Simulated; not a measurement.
# Lattice dynamics of AgI (model cell, started as NiAs type)

Wanted: vibrations and spectra of AgI (model cell, started as NiAs type); the cell is already relaxed. After the zone centre comes a 3×3×2 q mesh on a 6×6×4 k mesh.

Main program and level: unnamed code; DFT PBEsol, scalar-relativistic, plane waves, PAW; PAW set soft_1.

The structure was built from a prototype and need not be the compound's stable phase.

## Step 1: The starting structure

Symmetry: P6_3/mmc, No. 194, hexagonal system. Conventional cell: a = 4.419 Å, b = 4.419 Å, c = 6.411 Å, α = 90.00°, β = 90.00°, γ = 120.00°. Nearest to Ag lie 6 I at 3.01 Å and 2 Ag at 3.21 Å. Nearest to I lie 6 Ag at 3.01 Å. Farther neighbours and most contacts between anions are not listed.

## Step 2: Zone-centre response

The cell comes from relaxations at this level that are not shown. The zone centre comes first: it holds the modes that light can see, as far as symmetry allows. The response to a homogeneous field gives the Born charges and the dielectric tensor, and its change with displacement the Raman tensors.

input.yaml

```yaml
crystal:
  lattice:
    - [4.4190665194, -2.7759e-06, 0.0]
    - [-2.2095308556, 3.8270252548, 0.0]
    - [0.0, 0.0, 6.4111453525]
  atoms:
    - { symbol: Ag, position: [0.0, 0.0, 0.0] }
    - { symbol: Ag, position: [0.0, 0.0, 0.5] }
    - { symbol: I, position: [0.3333333333, 0.6666666667, 0.25] }
    - { symbol: I, position: [0.6666666667, 0.3333333333, 0.75] }
kpoints:
  mp_grid: { grid: [6, 6, 4] }
hamiltonian:
  xc: pbesol
  pseudopotentials: { kind: paw, paw: { folder: soft_1 }, xc_functional: pbe }
scf:
  occupations: { method: fixed }
output:
  eigenvalues: true
phonons:
  method: dfpt
  dielectric: true
  rigid_motions: translations
  raman: true
```

On the command line:

```console
$ dft run input.yaml --threads 4 --pin off --max-ram 10240MiB --backend cpu --events-out ev --progress --plain --runs-dir out
```

Numbers of over 12 decimals in the logs are rounded to 6 here.

Output:

```text
Engine: dft, aarch64-unknown-linux-gnu
Pseudopotentials: kind: paw
Pseudopotential: Ag, paw, valence charge 19, recommended cutoff 420 eV (normal), soft_1/Ag.paw
Pseudopotential: I, paw, valence charge 17, recommended cutoff 420 eV (normal), soft_1/I.paw
Functional definition: PBEsol
  exchange = pbesol_x
  correlation = pbesol_c
Crystal: 4 atoms, lattice volume = 108.424 Å³
Basis set: ecut = 420 eV, 2151 PW (Γ), exchange–correlation on 60×60×96 points (8 copies of the dense FFT grid, shifted against one another)
Bands: 44, of which v1, the nominal top of the filled ones, is band 36 counted from 1 (35 counted from 0)
Symmetry: 24 space group operations
k-points: 47 of 144 (irreducible under 2 space group operations, time reversal used)
Non-local potential: Ag, projectors of the file, l = 0: 3, l = 1: 2, l = 2: 2, l = 3: 1
Non-local potential: I, projectors of the file, l = 0: 2, l = 1: 2, l = 2: 2, l = 3: 1
PAW form: soft (Blöchl's): semilocal exchange-correlation on the pseudo side does not see the compensation charge
PAW frozen core: Ag, regenerated for the run's functional, and the local potential with it (the file was generated under x = pbe(κ = 0.804, μ = 0.219515), c = pbe(β = 0.066725))
PAW frozen core: I, regenerated for the run's functional, and the local potential with it (the file was generated under x = pbe(κ = 0.804, μ = 0.219515), c = pbe(β = 0.066725))
PAW one-centre angular grid: Ag, 590 points (default); XC on 64 Gauss nodes
PAW one-centre angular grid: I, 590 points (default); XC on 64 Gauss nodes
Initial density: superposition of atomic densities (chi_scale 0.1, normalization cell, long waves kept (reshape's long-wave potential 0.00 eV rms))
Initial wavefunctions: pseudopotential atomic-orbital guess
Functional: x = pbesol(κ = 0.804, μ = 0.123457), c = pbesol(β = 0.046)
SCF iter   1: F=—  HF=-29911.440522 eV  |F-HF|=—  |Δ(HF+E_count)|=         —  Δρ=5.05e-2  dr2=4.57e0  ethr=3.10e-3  ⟨swp⟩=4.9  Hψ=6498  notcnv=0  defer=272
preconditioner: auto → Resta (q_TF=auto, 2.548 Å⁻¹)  ε∞=5.2  [insulator: Δε(μ)=0.190 eV  Ē_g=10.455 eV  n_scr=22 (ndim 8)  ℏωp=21.4 eV  f_vac=0.053  ε∞_Penn≈5.2]
SCF iter   2: F=—  HF=-29910.055913 eV  |F-HF|=—  |Δ(HF+E_count)|=    1.38e0  Δρ=1.51e-2  dr2=4.84e-1  ethr=3.10e-3  ⟨swp⟩=3.8  Hψ=4244  notcnv=0  defer=280
SCF iter   3: F=—  HF=-29909.925261 eV  |F-HF|=—  |Δ(HF+E_count)|=   1.31e-1  Δρ=5.13e-3  dr2=5.05e-2  ethr=6.72e-4  ⟨swp⟩=2.7  Hψ=2780  notcnv=0  defer=282
SCF iter   4: F=—  HF=-29909.925460 eV  |F-HF|=—  |Δ(HF+E_count)|=   1.99e-4  Δρ=1.40e-3  dr2=2.77e-3  ethr=7.01e-5  ⟨swp⟩=3.0  Hψ=3039  notcnv=0  defer=282
SCF iter   5: F=—  HF=-29909.926260 eV  |F-HF|=—  |Δ(HF+E_count)|=   8.00e-4  Δρ=3.92e-4  dr2=3.34e-4  ethr=3.85e-6  ⟨swp⟩=2.0  Hψ=2937  notcnv=0  defer=282
SCF iter   6: F=—  HF=-29909.926288 eV  |F-HF|=—  |Δ(HF+E_count)|=   2.79e-5  Δρ=1.55e-4  dr2=6.06e-5  ethr=4.63e-7  ⟨swp⟩=2.0  Hψ=2807  notcnv=0  defer=282
SCF iter   7: F=—  HF=-29909.926340 eV  |F-HF|=—  |Δ(HF+E_count)|=   5.20e-5  Δρ=3.26e-5  dr2=1.33e-6  ethr=8.41e-8  ⟨swp⟩=2.0  Hψ=2797  notcnv=0  defer=279
SCF iter   8: F=—  HF=-29909.926347 eV  |F-HF|=—  |Δ(HF+E_count)|=   6.90e-6  Δρ=6.38e-6  dr2=6.35e-8  ethr=1.85e-9  ⟨swp⟩=2.0  Hψ=2954  notcnv=0  defer=278
SCF iter   9: F=—  HF=-29909.926347 eV  |F-HF|=—  |Δ(HF+E_count)|=   3.63e-8  Δρ=1.52e-6  dr2=3.39e-9  ethr=8.83e-11  ⟨swp⟩=2.0  Hψ=2813  notcnv=0  defer=278
SCF iter  10: F=—  HF=-29909.926347 eV  |F-HF|=—  |Δ(HF+E_count)|=   3.15e-9  Δρ=3.27e-7  dr2=1.28e-10  ethr=4.71e-12  ⟨swp⟩=2.0  Hψ=2813  notcnv=0  defer=278
SCF iter  11: F=-29909.926347 eV  HF=-29909.926347 eV  |F-HF|=0.00e0  |Δ(HF+E_count)|=  4.37e-11  Δρ=1.48e-7  dr2=2.11e-11  ethr=1.00e-12  ⟨swp⟩=17.0  Hψ=14199  notcnv=0
SCF 1 converged in 11 iterations: F = -29909.926347 eV  dr2 = 2.11e-11
  greatest PAW one-centre occupation: 1.001 electrons in one spin orbital (limit 2), on the Ag atom at site 1 (counted from 0), in its partial waves of l = 0
DFPT response loops at Γ: preconditioner auto → Resta (q_TF=auto, 2.548 Å⁻¹)  ε∞=9.5 (no band partly filled); β = 1.00, the filter's whole step (`scf.mixing.beta` (0.50) is not read by the response loops at its default; to damp them type it under 1.00, their step now; it binds the ground state too); Broyden in place of MSR1
── the response to a field inside a basis, on 8×8×6 k-points: an SCF that follows is theirs, and a resumed run solves both again ──
Bands: 37, of which v1, the nominal top of the filled ones, is band 36 counted from 1 (35 counted from 0)
k-points: 60
Initial density: handed on by an earlier stage of this run
Initial wavefunctions: pseudopotential atomic-orbital guess (no wavefunctions were taken with the density)
Eigensolver: Dense (60 Hₖ)
SCF iter   1: F=—  HF=-29909.819638 eV  |F-HF|=—  |Δ(HF+E_count)|=         —  Δρ=3.67e-4  dr2=5.44e-5  ethr=1.00e-1
preconditioner: auto → Resta (q_TF=auto, 2.548 Å⁻¹)  ε∞=11.3  [insulator: Δε(μ)=0.772 eV  Ē_g=6.659 eV  n_scr=22 (ndim 8)  ℏωp=21.4 eV  f_vac=0.061  ε∞_Penn≈11.3]
SCF iter   2: F=—  HF=-29909.819648 eV  |F-HF|=—  |Δ(HF+E_count)|=   9.94e-6  Δρ=1.64e-4  dr2=9.97e-6  ethr=7.56e-8
SCF iter   3: F=—  HF=-29909.819656 eV  |F-HF|=—  |Δ(HF+E_count)|=   8.33e-6  Δρ=6.39e-5  dr2=2.61e-6  ethr=1.38e-8
SCF iter   4: F=—  HF=-29909.819657 eV  |F-HF|=—  |Δ(HF+E_count)|=   9.97e-7  Δρ=1.01e-5  dr2=1.85e-7  ethr=3.63e-9
SCF iter   5: F=—  HF=-29909.819657 eV  |F-HF|=—  |Δ(HF+E_count)|=   6.46e-8  Δρ=3.37e-6  dr2=2.35e-8  ethr=2.56e-10
SCF iter   6: F=—  HF=-29909.819657 eV  |F-HF|=—  |Δ(HF+E_count)|=   1.43e-8  Δρ=1.28e-6  dr2=3.47e-9  ethr=3.27e-11
SCF iter   7: F=—  HF=-29909.819657 eV  |F-HF|=—  |Δ(HF+E_count)|=   2.93e-9  Δρ=3.10e-7  dr2=1.21e-10  ethr=4.83e-12
SCF iter   8: F=-29909.819657 eV  HF=-29909.819657 eV  |F-HF|=7.28e-12  |Δ(HF+E_count)|=  1.27e-10  Δρ=6.10e-8  dr2=3.92e-12  ethr=1.00e-12
SCF 1 converged in 8 iterations: F = -29909.819657 eV  dr2 = 3.92e-12
DFPT response loops at Γ: preconditioner auto → Resta (q_TF=auto, 2.548 Å⁻¹)  ε∞=8.8 (no band partly filled); β = 1.00, the filter's whole step (`scf.mixing.beta` (0.50) is not read by the response loops at its default; to damp them type it under 1.00, their step now; it binds the ground state too); Broyden in place of MSR1
DFPT response loops at Γ: mixed as the last ones told, above
WARN: field response: ε∞ stands inside a basis, on 8×8×6 points; the force constants stand on the 6×6×4 k-mesh, whose period is 9.67 times the interband length at k = (0.0000, 0.0000, 0.0000), direct gap 0.832 eV, under 14: take them and everything formed from them as unconverged, and compare with a denser kpoints.mp_grid
SCF converged after 11 iterations
Free energy (F): -29909.926347 eV
Harris-Foulkes:  -29909.926347 eV  (|F-HF|=0.00e0)
Internal energy: -29909.926347 eV  (E = F + TS)
E sigma→0 (E₀):  -29909.926347 eV
Fermi energy:    10.100089 eV
--- Per-component energies (eV) ---
  E_band       = -1336.652758
  E_kinetic    = 1256.544195
  E_local      = -9417.062349  (includes V_loc(G=0)·N_el)
  E_nonlocal   = 306.763336
  E_hartree    = 4399.339976
  E_xc         = -528.579326
  E_vxc        = -620.973749  (∫ρ·V_xc dr)
  E_paw        = -17185.822763  (= ΣΔE_a)
  E_vpaw       = -1660.599599  (= ΣTr[D̂ρ^β])
  E_aug_tail   = -0.004261  (compensation charges beyond the density's cutoff)
  E_ewald      = -8742.574907
  E_core_change = 1.469752  (= ΣΔE_core)
  E_smearing   = -0.000000  (= −TS)
  E_closure    = 0.000000  (closes the sum)
  Σ components = -29909.926347   (vs F -29909.926347, Δ=0.00e0)
--- Band table (eV; the first three rows and the last of 47) ---
  k-point 0: bands = [... 32 lower, 8.3613, 9.1105, 9.9299, 9.9299, 10.7622, 12.6388, 15.3303, 15.3303, ... 4 higher]
  k-point 1: bands = [... 32 lower, 8.7419, 8.7419, 9.7845, 9.7845, 11.7351, 12.8406, 15.3875, 15.3875, ... 4 higher]
  k-point 2: bands = [... 32 lower, 9.3541, 9.3541, 9.3541, 9.3541, 12.7561, 12.7561, 15.7408, 15.7408, ... 4 higher]
  k-point 46: bands = [... 32 lower, 7.4426, 8.4573, 8.7568, 9.7741, 12.5691, 13.5588, 14.7068, 15.8727, ... 4 higher]
--- Phonons (Γ-DFPT): 4 representative perturbations + reference, on 47 of 144 k-points (Σ response iterations 12) ---
  k mesh reduced under 2 symmetry operations, with k and −k counted as one. Each operation leaves every solved perturbation unchanged. A smaller set is not considered because the run solves the response to a homogeneous field
  ASR residual: 1.979e-4 → 0.000e0 eV/Å²; symmetrization residual: 2.875e-4 eV/Å²
  ASR residual per site (eV/Å²): 1.98e-4 1.98e-4 7.04e-5 7.04e-5
  Γ frequencies (cm⁻¹): 0.00 0.00 0.00 27.14 50.03 50.03 64.81 64.81 64.89 69.55 69.55 109.88
  ε∞ (high-frequency dielectric tensor):
        8.339089     0.000000     0.000000
        0.000000     8.339089     0.000000
        0.000000     0.000000     8.692668
  ε⁰ (static dielectric tensor: ions relaxed, cell fixed):
       17.713457     0.000000     0.000000
        0.000000    17.713457     0.000000
        0.000000     0.000000    68.176223
  ε⁰ − ε∞ (ionic part):
        9.374369     0.000000     0.000000
        0.000000     9.374369     0.000000
        0.000000     0.000000    59.483556
  softest optical mode at Γ: 27.14 cm⁻¹; the repairs (sum rule, projections) moved no ω² at Γ by more than (3.03 cm⁻¹)²
  Born effective charges Z* (e; rows j = field, columns β = displacement):
    site 0:
         1.70667    0.00000   -0.00000
        -0.00000    1.70667    0.00000
        -0.00000   -0.00000    1.67759
    site 1:
         1.70667    0.00000    0.00000
        -0.00000    1.70667   -0.00000
         0.00000    0.00000    1.67759
    site 2:
        -1.70667   -0.00000   -0.00000
         0.00000   -1.70667   -0.00000
         0.00000    0.00000   -1.67759
    site 3:
        -1.70667   -0.00000   -0.00000
         0.00000   -1.70667   -0.00000
         0.00000    0.00000   -1.67759
  Z* charge neutrality: 1.300e-1 e pre-enforcement
  solved inside a basis spanned on kpoints, on 8×8×6 k-points transformed towards the longest dipole: ε∞ is read to err by 6.6e-2, Z* by 7.0e-2 e (field_mesh: kpoints solves on kpoints); Z* is corrected for what the basis lacks
  Raman tensors (in the event stream and the table raman_tensors.tsv): an entry may err by 9.5e-1 Å², one of the second-order susceptibility by 4.2e-19 pm/V (basis, points and sum rule); their sum over the sites missed zero by 3.553e-15 Å² ahead of its enforcement
  optical modes at Γ without the LO–TO term, one row a degenerate level:
      ω (cm⁻¹)  modes    IR ((D/Å)²/amu)  static Raman (Å⁴/amu)  depolarisation
         27.14      1             2.2271                 0.0000               —
         50.03      2             0.0000                 0.0000               —
         64.81      2             0.0000                69.3118           0.750
         64.89      1             0.0000                 0.0000               —
         69.55      2             4.6100                 0.0000               —
        109.88      1             0.0000                 0.0000               —
  optical modes at Γ + LO–TO along q̂ = [1.0000, 0.0000, 0.0000]:
      ω (cm⁻¹)  modes    IR ((D/Å)²/amu)  static Raman (Å⁴/amu)  depolarisation
         27.14      1             2.2271                 0.0000               —
         50.03      2             0.0000                 0.0000               —
         64.81      2             0.0000                69.3118           0.750
         64.89      1             0.0000                 0.0000               —
         69.55      1             2.3050                 0.0000               —
        101.36      1             2.3050                 0.0000               —
        109.88      1             0.0000                 0.0000               —
  optical modes at Γ + LO–TO along q̂ = [0.0000, 1.0000, 0.0000]:
      ω (cm⁻¹)  modes    IR ((D/Å)²/amu)  static Raman (Å⁴/amu)  depolarisation
         27.14      1             2.2271                 0.0000               —
         50.03      2             0.0000                 0.0000               —
         64.81      2             0.0000                69.3118           0.750
         64.89      1             0.0000                 0.0000               —
         69.55      1             2.3050                 0.0000               —
        101.36      1             2.3050                 0.0000               —
        109.88      1             0.0000                 0.0000               —
  optical modes at Γ + LO–TO along q̂ = [0.0000, 0.0000, 1.0000]:
      ω (cm⁻¹)  modes    IR ((D/Å)²/amu)  static Raman (Å⁴/amu)  depolarisation
         50.03      2             0.0000                 0.0000               —
         64.81      2             0.0000                69.3118           0.750
         64.89      1             0.0000                 0.0000               —
         69.55      2             4.6100                 0.0000               —
         76.00      1             2.2271                 0.0000               —
        109.88      1             0.0000                 0.0000               —
```

Run time: 9.8 min. Hardware: 4 threads of Arm Neoverse V2, shared host; peak memory 2.3 GiB.

Reading the cycles: dr2 is the Hartree energy of the density residual (eV), the measure of convergence; HF is the Harris–Foulkes estimate of the energy, which meets the free energy F at convergence.

Numbers from this step:

```
gap on the k-mesh                                       : 0.6621 eV
volume per atom                                         : 27.11 Å³
sum-rule residual before enforcement                    : 1.98e-4 eV/Å²
miss of the charge sum rule                             : 0.1300 e
estimated error of the dielectric tensor                : 0.06584
estimated error of the Born charges                     : 0.07020 e
point group                                             : 6/mmm
highest optical mode at the zone centre (no LO-TO term) : 109.9 cm⁻¹
lowest optical zone-centre mode                         : 27.14 cm⁻¹
mean high-frequency dielectric constant                 : 8.457
largest Born charge (third of the trace)                : 1.697 e
mean static dielectric constant                         : 34.53
top of the zone-centre spectrum with the field          : 109.9 cm⁻¹
```

Without the LO-TO term. Patterns of degenerate modes are one choice out of their space. Modes at Γ, with each element's share of the kinetic energy:

| mode | frequency (cm⁻¹) | symmetry | Ag % | I % |
| --- | --- | --- | --- | --- |
| 1 | 0.0 | acoustic | 46 | 54 |
| 2 | 0.0 | acoustic | 46 | 54 |
| 3 | 0.0 | acoustic | 46 | 54 |
| 4 | 27.1 | A2u | 54 | 46 |
| 5 | 50.0 | E2u | 100 | 0 |
| 6 | 50.0 | E2u | 100 | 0 |
| 7 | 64.8 | E2g | 0 | 100 |
| 8 | 64.8 | E2g | 0 | 100 |
| 9 | 64.9 | B2u | 100 | 0 |
| 10 | 69.5 | E1u | 54 | 46 |
| 11 | 69.5 | E1u | 54 | 46 |
| 12 | 109.9 | B1g | 0 | 100 |

Displacements in mode 4 (27.1 cm⁻¹), the largest set to 1:
```
Ag1  0.00  0.00  1.00
Ag2  0.00  0.00  1.00
I3   0.00  0.00 -0.85
I4   0.00  0.00 -0.85
```

Displacements in mode 12 (109.9 cm⁻¹), the largest set to 1:
```
Ag1  0.00  0.00  0.00
Ag2  0.00  0.00  0.00
I3   0.00  0.00 -1.00
I4   0.00  0.00  1.00
```

Optical modes at the zone centre, without and with the macroscopic field of the longitudinal modes; each column is sorted by frequency, so a row need not hold one and the same mode. Modes with and without the field, by row:

| rank among optical modes | no field (cm⁻¹) | q along (1, 0, 0) (cm⁻¹) | q along (0, 0, 1) (cm⁻¹) |
| --- | --- | --- | --- |
| 1 | 27.1 | 27.1 | 50 |
| 2 | 50 | 50 | 50 |
| 3 | 50 | 50 | 64.8 |
| 4 | 64.8 | 64.8 | 64.8 |
| 5 | 64.8 | 64.8 | 64.9 |
| 6 | 64.9 | 64.9 | 69.5 |
| 7 | 69.5 | 69.5 | 69.5 |
| 8 | 69.5 | 101.4 | 76 |
| 9 | 109.9 | 109.9 | 109.9 |

Born charge (rows field, columns displacement) (e), principal values of the symmetric part by kind of site:

| atom | atoms with these values | low | middle | high | mean |
| --- | --- | --- | --- | --- | --- |
| Ag1 | 2 | 1.68 | 1.71 | 1.71 | 1.70 |
| I3 | 2 | -1.71 | -1.71 | -1.68 | -1.70 |

In full for Ag1:

```
1.71 0.00 0.00
0.00 1.71 0.00
0.00 0.00 1.68
```

High-frequency dielectric tensor:

```
8.34 0.00 0.00
0.00 8.34 0.00
0.00 0.00 8.69
```

Static dielectric tensor (ions relaxed, fixed cell):

```
17.71  0.00  0.00
 0.00 17.71  0.00
 0.00  0.00 68.18
```

Transverse modes. Lines of the infrared spectrum (strongest = 100):

| position (cm⁻¹) | lines merged | relative intensity |
| --- | --- | --- |
| 27 | 1 | 48 |
| 50 | 1 | 0.0 |
| 65 | 2 | 0.0 |
| 70 | 1 | 100 |
| 110 | 1 | 0.0 |

Activity x (w_L - w)^4 (n + 1)/w, 532 nm, 300 K; the tensors are static ones, while 532 nm light lies above the computed direct gap, where resonance would change the heights; modes without the macroscopic field alone. Lines of the Raman spectrum (strongest = 100):

| position (cm⁻¹) | lines merged | relative intensity |
| --- | --- | --- |
| 27 | 1 | 0.0 |
| 50 | 1 | 0.0 |
| 65 | 2 | 100 |
| 70 | 1 | 0.0 |
| 110 | 1 | 0.0 |

Before it was imposed, the acoustic sum rule was missed by 2.0e-4 eV/Å² and the charge sum rule by 0.13 e. The charge miss is large and points to the mesh or the basis. The lowest optical mode is real, 27.1 cm⁻¹.

The log warns of the k mesh: “the force constants stand on the 6×6×4 k-mesh, whose period is 9.67 times the interband length at k = (0.0000, 0.0000, 0.0000), direct gap 0.832 eV, under 14: take them and everything formed from them as unconverged”.

[end of part 1 of 2]

[Logs are printed without paths, hosts, clocks, repeated set-up lines and the standing remarks that a program may print on its own settings, such as how far it seeks lower states.]

[Hosts, paths, dates, database ids (printed as entryN), source tags and the programs' standing remarks are cut or masked in the printed files.]
